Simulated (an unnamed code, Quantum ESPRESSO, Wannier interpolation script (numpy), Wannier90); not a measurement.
# honeycomb GaP sheet capped with H on both sides: intrinsic spin Hall effect, part 2 of 2

Wanted: a Wannier model of honeycomb GaP sheet capped with H on both sides with spin–orbit coupling and its spin Hall conductivity.

Quantum ESPRESSO and Wannier90; PBE, plane waves, spinors with spin–orbit coupling; Wannier interpolation.

So far. Step 4 (SCF on spinors): The run, held to time reversal, converged; its Fermi energy lies at -1.85 eV on this program's zero.

**8. Subspace and localisation**

Level of this step: PBE plane-wave DFT on spinors with spin-orbit coupling, PseudoDojo norm-conserving fully relativistic potentials; Wannier functions (Wannier90).

Wannier90 first disentangles the subspace, then fixes the gauge.

Input file w.win:

```
num_wann = 20
num_bands = 68
exclude_bands = 1-10
dis_win_max = 13.66
dis_froz_max = 2.17
dis_num_iter = 200
dis_conv_tol = 1e-7
dis_mix_ratio = 0.8
num_iter = 200
conv_tol = 1e-6
conv_window = 4
num_print_cycles = 50
guiding_centres = true
spinors = true
spn_formatted = true
write_u_matrices = true
begin projections
f=0.333333,0.666667,0.521243:s;p
f=0.666667,0.333333,0.474584:s;p
f=0.333333,0.666667,0.615746:s
f=0.666667,0.333333,0.388427:s
end projections
begin unit_cell_cart
ang
 3.91367767 0.00000000 0.00000000
 -1.95683884 3.38934429 0.00000000
 0.00000000 0.00000000 16.51000000
end unit_cell_cart
begin atoms_frac
Ga 0.33333333 0.66666667 0.52124313
P 0.66666667 0.33333333 0.47458434
H 0.33333333 0.66666667 0.61574559
H 0.66666667 0.33333333 0.38842693
end atoms_frac
mp_grid = 4 4 1
begin kpoints
 0.0000000000 0.0000000000 0.0000000000
 0.0000000000 0.2500000000 0.0000000000
 0.0000000000 0.5000000000 0.0000000000
 ... (the rest of the uniform mesh)
end kpoints
```

Started as:

```sh
> OMP_NUM_THREADS=1 mpirun -n 4 wannier90.x w > wannier90.out
```

Output:

```text
[excerpt: banners, tables of k-points and intermediate centres left out]
                                    SYSTEM
                                    ------
                              Lattice Vectors (Ang)
                    a_1     3.913678   0.000000   0.000000
                    a_2    -1.956839   3.389344   0.000000
                    a_3     0.000000   0.000000  16.510000
                   Unit Cell Volume:     219.00187  (Ang^3)
                        Reciprocal-Space Vectors (Ang^-1)
                    b_1     1.605443   0.926903  -0.000000
                    b_2     0.000000   1.853806   0.000000
                    b_3     0.000000  -0.000000   0.380568
 *----------------------------------------------------------------------------*
 |   Site       Fractional Coordinate          Cartesian Coordinate (Ang)     |
 +----------------------------------------------------------------------------+
 | ga   1   0.33333   0.66667   0.52124   |   -0.00000   2.25956   8.60572    |
 | p    1   0.66667   0.33333   0.47458   |    1.95684   1.12978   7.83539    |
 | h    1   0.33333   0.66667   0.61575   |   -0.00000   2.25956  10.16596    |
 | h    2   0.66667   0.33333   0.38843   |    1.95684   1.12978   6.41293    |
 *----------------------------------------------------------------------------*
                                ------------
                                K-POINT GRID
                                ------------
             Grid size =  4 x  4 x  1      Total points =   16
 *---------------------------------- MAIN ------------------------------------*
 |  Number of Wannier Functions               :                20             |
[... cut ...]
             <<< Disentanglement convergence criteria satisfied >>>
        Final Omega_I    33.18856935 (Ang^2)
 +----------------------------------------------------------------------------+
 Writing checkpoint file w.chk... done
 *------------------------------- WANNIERISE ---------------------------------*
[... further iterations ...]
 Initial State
      0     0.530E+02     0.0000000000       52.9856129517       1.15  <-- CONV
      1    -0.227E+01     2.6334795488       50.7205244392       1.15  <-- CONV
     50    -0.135E+00     0.5694625281       40.0106529729       1.27  <-- CONV
             <<<     Delta < 1.000E-06  over  4 iterations     >>>
             <<< Wannierisation convergence criteria satisfied >>>
 Final State
  WF centre and spread    1  ( -0.701845,  2.664768, -7.887091 )     2.14261476
  WF centre and spread    2  ( -0.701845,  2.664768, -7.887091 )     2.14261473
  WF centre and spread    3  ( -0.000005,  2.259562,  6.337609 )     4.20263485
  WF centre and spread    4  ( -0.000005,  2.259562,  6.337609 )     4.20263485
  WF centre and spread    5  (  0.701870,  2.664790, -7.887089 )     2.14245879
  WF centre and spread    6  (  0.701870,  2.664790, -7.887089 )     2.14245884
  WF centre and spread    7  ( -0.000010,  1.449127, -7.887089 )     2.14257329
  WF centre and spread    8  ( -0.000010,  1.449127, -7.887089 )     2.14257329
  WF centre and spread    9  (  2.552707,  0.785625,  7.685505 )     1.60227261
  WF centre and spread   10  (  2.552707,  0.785625,  7.685505 )     1.60227261
  WF centre and spread   11  (  1.956870,  1.129781, -8.008942 )     1.83271810
  WF centre and spread   12  (  1.956870,  1.129781, -8.008942 )     1.83271809
  WF centre and spread   13  (  1.360843,  0.785817,  7.685541 )     1.60212636
  WF centre and spread   14  (  1.360843,  0.785817,  7.685541 )     1.60212636
  WF centre and spread   15  (  1.956942,  1.817906,  7.685526 )     1.60223175
  WF centre and spread   16  (  1.956942,  1.817906,  7.685526 )     1.60223175
  WF centre and spread   17  ( -0.000016,  2.259562, -6.554295 )     1.31487412
  WF centre and spread   18  ( -0.000016,  2.259562, -6.554295 )     1.31487408
  WF centre and spread   19  (  1.956839,  1.129781,  6.538213 )     1.26220521
  WF centre and spread   20  (  1.956839,  1.129781,  6.538213 )     1.26220521
  Sum of centres and spreads ( 19.568389, 33.893436, -4.584223 )    39.69341964
         Spreads (Ang^2)       Omega I      =    33.188569347
        ================       Omega D      =     0.652863610
                               Omega OD     =     5.851986705
    Final Spread (Ang^2)       Omega Total  =    39.693419662
 Writing checkpoint file w.chk... done
 *---------------------------------------------------------------------------*
 |                               PLOTTING                                    |
 *---------------------------------------------------------------------------*
 *===========================================================================*
 *===========================================================================*
 All done: wannier90 exiting
```

Hardware: 4 MPI ranks of Arm Neoverse V1, shared host.

Read from the output:

```
gauge-invariant spread : 33.19 Å²
diagonal spread        : 0.6529 Å²
off-diagonal spread    : 5.852 Å²
total spread           : 39.69 Å²
```

**9. Interpolation on dense meshes**

The spin Berry curvature peaks sharply where spin–orbit coupling splits states near the Fermi energy, so the sum is repeated on finer meshes, and a temperature smooths the occupation step.

A script takes Wannier90's subspace and gauge as they are, with no iterations of its own, and reads the exact spin matrices. Pairs of states closer than 0.02 eV are damped in the spin and orbital sums (the key broadening serves the optics alone). Meshes are rounded to multiples of the Wannier mesh, and the results are averaged over the point group, which imposes its zeros and equalities. The cell holds 16.5 Å along the normal, vacuum included. Logs give S/cm of that cell; tables and results give the sheet's conductance, and components with a current or field along the normal have no meaning.

Input file berry.in:

```
seed = w
model = wannier90
reduce_mesh = true
fermi_energy = -1.77899
temperature = 100
threads = 4
meshes = 48 48 1  104 104 1  156 156 1
outer_window = -14.37 13.66
frozen_window = -14.37 2.17
broadening = 0.05
plane = -0.5 -0.5 -0.0  1 0 0  0 1 0
plane_points = 61
```

Started as:

```sh
> python berry.py berry.in
```

Output:

```text
Wannier interpolation of Berry-phase quantities

 bands 68, functions 20, k-points 16 (4 4 1), neighbours 8
 states in the outer window: 56 to 66; frozen: 14 to 16
 subspace: Omega_I = 33.1886 A^2 [...]; least singular value of the projections 1.87e-01; [...]; share on the trial orbitals 0.8449
 total spread 39.6934 A^2
   n      centre (A)                     spread (A^2)
   1   -0.7018    2.6648    8.6229     2.1426
   2   -0.7018    2.6648    8.6229     2.1426
   3    0.0000    2.2596    6.3376     4.2026
   4    0.0000    2.2596    6.3376     4.2026
   5    0.7019    2.6648    8.6229     2.1425
   6    0.7019    2.6648    8.6229     2.1425
[...]
sums are averaged over 12 operations of the point group (6 with time reversal)
 model ready after 0 s

 anomalous Hall conductivity at the Fermi level (S/cm)
   mesh            T = 0: yz          zx          xy    |  T: yz          zx          xy       seconds   points summed
   48   48    1          0.0         0.0         0.0  |         0.0         0.0         0.0       0.6      2304
  104  104    1          0.0         0.0         0.0  |         0.0         0.0         0.0       0.3      1120
  156  156    1          0.0         0.0         0.0  |         0.0         0.0         0.0       0.6      2352
 mesh 48 48 1: spin Hall z:xy x:yz y:zx      -1.8       0.8       0.8; orbital    -118.3     -13.2     -83.2; Nernst   0.000   0.000   0.000
 mesh 104 104 1: spin Hall z:xy x:yz y:zx      -1.8       0.8       0.8; orbital    -118.3     -13.2     -83.2; Nernst   0.000   0.000   0.000
 mesh 156 156 1: spin Hall z:xy x:yz y:zx      -1.8       0.8       0.8; orbital    -118.3     -13.2     -83.2; Nernst   0.000   0.000   0.000
 largest part removed by the averaging on the shifted mesh 48 48 1 (noise of model and mesh): ahc 0, shc 0, ohc 1

 at the Fermi level, T = 100 K: states below 10.000, density of states 0.000 /eV a cell
[...]
plasma energies xx yy zz (eV):    0.000    0.000    0.000
[...]
spin Hall conductivity ((hbar/e) S/cm); rows current, columns field
   x         0.0        0.0        0.0
             0.0        0.0        0.8
             0.0       -0.8        0.0
   y         0.0        0.0       -0.8
             0.0        0.0        0.0
             0.8        0.0        0.0
   z         0.0       -1.8        0.0
             1.8        0.0        0.0
             0.0        0.0        0.0
 orbital (atom-centred) Hall conductivity ((hbar/e) S/cm); rows current, columns field
   x        25.2        0.0        0.0
             0.0      -25.2      -13.2
             0.0       83.2        0.0
   y         0.0      -25.2       13.2
           -25.2        0.0        0.0
           -83.2        0.0        0.0
   z         0.0     -118.3        0.0
           118.3        0.0        0.0
             0.0        0.0        0.0
[...]
curvature map on 61 x 61 points: largest |Omega| x y z (A^2)        0.9        1.1        1.4

 done after 3 s
```

Wall time 3.1 s (4 threads); peak memory 0.11 GiB; 6.9 s of CPU time.

The model could not be held against a path, so its sums are not taken as properties.

Read from the output:

| Property | Result |
| --- | --- |
| least singular value of the projections | 0.1870 |

**10. Spin Hall conductivity by postw90**

postw90 gives one component by its own formula, as a check of size and sign.

Input file w.win:

```
(the same file with)
berry = true
berry_task = shc
shc_method = qiao
berry_kmesh = 48 48 1
shc_alpha = 1
shc_beta = 2
shc_gamma = 3
kubo_adpt_smr = false
kubo_smr_fixed_en_width = 0.05
fermi_energy_min = -2.7790
fermi_energy_max = -0.7790
fermi_energy_step = 0.1
```

Started as:

```sh
> OMP_NUM_THREADS=1 mpirun -n 4 postw90.x w > shc.out
```

Output:

```text
[excerpt: banners, tables of k-points and intermediate centres left out]
                                    SYSTEM
                                    ------
                              Lattice Vectors (Ang)
                    a_1     3.913678   0.000000   0.000000
                    a_2    -1.956839   3.389344   0.000000
                    a_3     0.000000   0.000000  16.510000
                   Unit Cell Volume:     219.00187  (Ang^3)
                        Reciprocal-Space Vectors (Ang^-1)
                    b_1     1.605443   0.926903  -0.000000
                    b_2     0.000000   1.853806   0.000000
                    b_3     0.000000  -0.000000   0.380568
 *----------------------------------------------------------------------------*
 |   Site       Fractional Coordinate          Cartesian Coordinate (Ang)     |
 +----------------------------------------------------------------------------+
 | ga   1   0.33333   0.66667   0.52124   |   -0.00000   2.25956   8.60572    |
 | p    1   0.66667   0.33333   0.47458   |    1.95684   1.12978   7.83539    |
 | h    1   0.33333   0.66667   0.61575   |   -0.00000   2.25956  10.16596    |
 | h    2   0.66667   0.33333   0.38843   |    1.95684   1.12978   6.41293    |
 *----------------------------------------------------------------------------*
 *-------------------------------- POSTW90 -----------------------------------*
 |  Number of Wannier Functions               :                20             |
 |  Number of electrons per state             :                 1             |
 |  Scissor shift applied to conduction bands :             0.000             |
 |  Number of valence bands                   :       not defined             |
 |  Fermi energy     :      21 steps from   -2.779 to   -0.779 eV             |
[... cut ...]
 +----------------------------------------------------------------------------+
 | Completeness relation is fully satisfied [Eq. (B1), PRB 56, 12847 (1997)]  |
 +----------------------------------------------------------------------------+
 |                  b_k Vectors (Ang^-1) and Weights (Ang^2)                  |
 |                  ----------------------------------------                  |
 |            No.         b_k(x)      b_k(y)      b_k(z)        w_b           |
 |            ---        --------------------------------     --------        |
 +----------------------------------------------------------------------------+
 |                           b_k Directions (Ang^-1)                          |
 |                           -----------------------                          |
 |            No.           x           y           z                         |
 |            ---        --------------------------------                     |
 +----------------------------------------------------------------------------+
 Reading restart information from file w.chk :
 written on   at 00:22:17 ... done
 Reading overlaps from w.mmn in get_AA_R
 Reading spin matrices from w.spn in get_SS_R : Created
 Reading spin matrices from w.spn in get_SHC_R : Created
 Reading overlaps from w.mmn in get_SHC_R
 Properties calculated in module  b e r r y
   * Spin Hall Conductivity
     Qiao's SHC (Phys.Rev.B 98.214402)
     Fermi energy scan
 Calculation started
 Interpolation grid: 48 48 1
 Using fixed smearing
       fixed smearing width    0.050 eV
 Output data files related to Spin Hall conductivity:
   * w-shc-fermiscan.dat
 All done: postw90 exiting
```

The job ended (4 MPI ranks).

T = 0 K, mesh [48, 48, 1]. The spin Hall conductivity, z:xy stays at -0.0190 (hbar/e) e²/h for shift of the Fermi energy from -1 to 1 eV.

The scan is centred on the Fermi energy typed for the model. At zero temperature and on this coarse mesh it is a rough check.

**11. Summary of results**

| Item | Value |
| --- | --- |
| Hall conductivities | none obtained |

**Reading.** No Hall value is taken from this chain: the model could not be checked on a path, as told above.

[Logs and program files are shortened in this print: banners, set-up blocks, solver, clock and traceback lines can be left out without a mark of their own.]

[Logs are printed without paths, hosts, clocks, repeated set-up lines and the standing remarks that a program may print on its own settings, such as how far it seeks lower states.]

[Hosts, paths, dates, database ids (printed as entryN), source tags and the programs' standing remarks are cut or masked in the printed files.]

[Where a cell is said to come from a database of computed structures, the database is the Materials Project.]

[Lattice constants of own cells that a recipe calls measured were typed without a cited source.]

[This study's Quantum ESPRESSO runs used version 7.5.]
